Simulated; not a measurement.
Computed results, one entry a study.

```
! title: Work function of Ir(111): what the settings cost and change
! method: plane-wave DFT, PBE, built-in PAW (and 8 further levels or steps)
! program: unnamed code
! settings of one run: metal Ir, face 111, setting PBE, built-in PAW (420 eV)
! cost: 11 runs, 11 min in all on 4 threads of AMD EPYC 7R43, shared host (the runs of this entry)
! notes: The program’s warnings: xc potential rough in thin density. The ladder’s slabs use the tabulated experimental lattice constant (two decimals; a low-temperature value for the alkali metals).
! work function, PBE, built-in PAW (420 eV): 5.504 eV
! work function, LDA, built-in PAW (420 eV): 5.865 eV
! work function, RPBE, built-in PAW (420 eV): 5.349 eV
! work function, r2SCAN, built-in PAW (500 eV): 5.553 eV
! work function, LDA, norm-conserving (925 eV): 5.869 eV
! work function, PBE, all layers relaxed: 5.498 eV
! work function, PBE with spin-orbit coupling (420 eV): 5.492 eV
CELL_PARAMETERS angstrom
2.71529 0.00000 0.00000
1.35765 2.35151 0.00000
0.00000 0.00000 31.30215
ATOMIC_POSITIONS crystal
Ir 0.00000 0.00000 0.28752
Ir 0.33333 0.33333 0.35835
Ir 0.66667 0.66667 0.42917
Ir 0.00000 0.00000 0.50000
Ir 0.33333 0.33333 0.57083
Ir 0.66667 0.66667 0.64165
Ir 0.00000 0.00000 0.71248
```

[Logs are printed without paths, hosts, clocks, repeated set-up lines and the standing remarks that a program may print on its own settings, such as how far it seeks lower states.]

[Hosts, paths, dates, database ids (printed as entryN), source tags and the programs' standing remarks are cut or masked in the printed files.]

[Maps of the electrostatic potential energy from the program leave out the sawtooth potential of an applied field or a dipole correction, so their vacuum need not be flat; planar profiles and work functions include it.]
